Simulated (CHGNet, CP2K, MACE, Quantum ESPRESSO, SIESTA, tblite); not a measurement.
**Binding in graphene on Pt(111) (46 atoms), from plane waves to learned potentials**

How much energy holds the two parts of graphene on Pt(111) (46 atoms) together at one geometry, and how far do cheaper bases, tight binding and learned potentials lie from plane waves?

Results are calculated, not measured.

## Step 1: The structure

The cell holds 46 atoms (28 Pt and 18 C), with edges of 7.40, 7.40 and 25.13 Å. Recipe: 1 layer(s) of graphene at its own lattice constant on a slab of Pt(111) strained in the plane by up to 0.4 % to a common cell of 47 Å^2; gaps of 3.25 Å as starting values, 15 Å of vacuum, lowest layers held; not relaxed, displaced by a Gaussian of 0.01 Å. Lattice constants are starting values near those of PBE. Regions: Pt(111), 28 atoms; graphene, 18 atoms.

## Step 2: The reference input

Quantum ESPRESSO 7.5: Kohn-Sham DFT, PBE+D3(BJ), SSSP efficiency 1.3.0 pseudopotentials, plane waves. Its input, pw.in, for the unchanged cell:

```
&control
  calculation = 'scf'
  pseudo_dir = './pseudo'
  outdir = './tmp'
  disk_io = 'none'
  tprnfor = .true.
/
&system
  ibrav = 0
  nat = 46
  ntyp = 2
  ecutwfc = 45
  ecutrho = 360
  nosym = .true.
  occupations = 'smearing'
  smearing = 'fd'
  degauss = 0.003675
  vdw_corr = 'dft-d3'
  dftd3_version = 4
  dftd3_threebody = .false.
/
&electrons
  conv_thr = 2.3e-07
  electron_maxstep = 100
  mixing_beta = 0.2
  mixing_mode = 'local-TF'
  diagonalization = 'david'
/
ATOMIC_SPECIES
Pt 195.084 Pt.upf
C 12.011 C.upf
CELL_PARAMETERS angstrom
7.40100 0.00000 0.00000
3.70050 6.40945 0.00000
0.00000 0.00000 25.12624
ATOMIC_POSITIONS crystal
Pt 0.62172 0.47524 0.29828
Pt 0.85502 0.42992 0.38880
Pt 0.66962 0.66548 0.48106
Pt 0.61757 0.47847 0.57134
[... 40 atom lines left out ...]
C 0.99791 0.66753 0.70182
C 0.88764 0.88970 0.70105
K_POINTS gamma
```

```console
$ OMP_NUM_THREADS=1 mpirun -np 4 pw.x -in pw.in > output.txt
```

Elapsed: 5.5 min, on 4 MPI ranks of Arm Neoverse V1, shared host; peak memory 2.9 GiB; 22 min of CPU time.

It converged with an r.m.s. force component of 0.32 eV/Å.

## Step 3: The levels

Every level solves the same cells as single points, and levels with atom-centred bases add cells with ghost atoms. CPU time is summed over a level's finished runs, on a host shared with the other runs, so it is rough; the force column is the median over cells of the r.m.s. difference of force components from the reference.

```
                       level                      basis or training data  k-points  runs finished  CPU time  peak memory (GiB)  force difference (meV/Å)
              QE, PBE+D3(BJ)     plane waves, SSSP efficiency, 45/360 Ry         Γ         7 of 7     2.3 h                2.9                 reference
CP2K double zeta, PBE+D3(BJ)        DZVP-UZH, GTH-PBE potentials, 600 Ry         Γ         9 of 9         -                  -                        12
                     QE, PBE     plane waves, SSSP efficiency, 45/360 Ry         Γ         7 of 7     2.2 h                2.9                        59
             tblite GFN1-xTB  tight binding with its own dispersion term         Γ         7 of 7         -                  -                       580
               CHGNet r2SCAN           trained on r2SCAN plane-wave data         -         7 of 7         -                  -                       419
           MACE MPA-0 medium          trained on PBE(+U) plane-wave data         -         7 of 7         -                  -                       288
```

The reference's own r.m.s. force component runs from 205 to 515 meV/Å over these cells.

## Step 4: Interaction energy

Whole cell less its two parts, each frozen at its place in the whole and solved in the same cell at the same level, so that each level's energy zero cancels. The face is 47.44 Å²; the nearest atoms of the two parts stand 3.23 Å apart. Counterpoise: each part solved again with the other's basis functions left in place, without its atoms.

```
                       level  interaction (eV)  per area (meV/Å²)  with counterpoise (meV/Å²)  pairwise dispersion term (meV/Å²)  the rest (meV/Å²)  net force on the upper part, outwards (eV/Å)
              QE, PBE+D3(BJ)            -2.068              -43.6                           -                              -41.8               -1.8                                         -0.52
CP2K double zeta, PBE+D3(BJ)            -2.077              -43.8                       -41.8                              -41.7               -2.0                                         -0.53
                     QE, PBE            -0.086               -1.8                           -                                  -                  -                                          0.60
             tblite GFN1-xTB            -0.612              -12.9                           -                                  -                  -                                          1.27
               CHGNet r2SCAN            -0.449               -9.5                           -                                  -                  -                                          0.64
           MACE MPA-0 medium             3.242               68.4                           -                                  -                  -                                         -0.58
```

The rest is the uncorrected interaction less the dispersion term. Worked for the reference: -84786.3197 eV for the whole, less -80270.7198 and -4513.5321 eV for the parts, leaves -2.0678 eV; over 47.44 Å² that is -43.6 meV/Å², or -0.70 J/m².

## Step 5: Moving the upper part

The upper part is moved rigidly along the normal; energies are in meV/Å², less that of the unmoved cell at the same level, with no counterpoise.

```
                       level  -0.3 Å  +0.4 Å  +1.2 Å    +3 Å
              QE, PBE+D3(BJ)   -1.29    6.11   20.09   34.91
CP2K double zeta, PBE+D3(BJ)   -1.35    6.26   20.73   35.85
                     QE, PBE    5.43   -3.14   -3.48   -1.25
             tblite GFN1-xTB   12.87   -4.94    0.57   14.72
               CHGNet r2SCAN    7.90   -2.58   -1.61    9.45
           MACE MPA-0 medium  -14.91  -21.75  -78.83  -68.35
```

## Step 6: Findings

With plane waves (PBE+D3(BJ)) the parts bind by 43.6 meV/Å² at this geometry: the dispersion term gives -41.8 and the rest -1.8 meV/Å². The reference's net force on the upper part is 0.52 eV/Å towards the lower one, so its minimum lies at another spacing. CP2K double zeta, PBE+D3(BJ) gives -43.8 meV/Å²; counterpoise takes 2.0 off the binding and leaves -41.8, farther from the reference, which lies between the two.

CP2K double zeta, PBE+D3(BJ) shares the reference's dispersion term within 1 meV/Å², so agreement with it tests only the rest. The net force on the upper part has the other sign in QE, PBE, tblite GFN1-xTB and CHGNet r2SCAN. QE, PBE gives -1.8 meV/Å², which is the reference less its dispersion term, as it must be. The learned potentials give -9.5 (CHGNet r2SCAN) and 68.4 (MACE MPA-0 medium) meV/Å². They carry no dispersion term, so the fair yardstick is the reference without it, -1.8 meV/Å² (a potential trained on r2SCAN data answers to another functional). MACE MPA-0 medium lies over 10 meV/Å² from it. tblite GFN1-xTB gives -12.9 meV/Å², 0.30 times the reference. Among the positions run, the reference is lowest at -0.3 Å, an end of the range; QE, PBE at +1.2 Å, tblite GFN1-xTB at +0.4 Å, CHGNet r2SCAN at +0.4 Å and MACE MPA-0 medium at +1.2 Å.

**Limits.** The parts are frozen, so their deformation isn't counted. Without counterpoise, atom-centred bases tend to overbind, since each part borrows the other's functions; counterpoise can overcorrect a small basis. The parts also feel their periodic images across the vacuum, and no dipole correction is made. No level relaxed the geometry, so these aren't equilibrium binding energies. The reference samples only Γ, in a cell whose shortest periodic width is 6 Å. Spin–orbit coupling is left out, which matters for the levels of the heavy elements. The reference isn't exact: its cutoffs and mesh weren't converged further here. The learned potentials mimic data converged in k, so the sampling error of the reference's coarse mesh counts against them here, while programs on the same mesh share it. CP2K warns in some runs that its smearing reaches the highest orbitals computed, so too few empty orbitals were added. Where levels are smeared, the DFT runs use Fermi–Dirac occupations at 580 K (0.05 eV), and energies are free energies.

[Logs are printed without paths, hosts, clocks, repeated set-up lines and the standing remarks that a program may print on its own settings, such as how far it seeks lower states.]

[Hosts, paths, dates, database ids (printed as entryN), source tags and the programs' standing remarks are cut or masked in the printed files.]
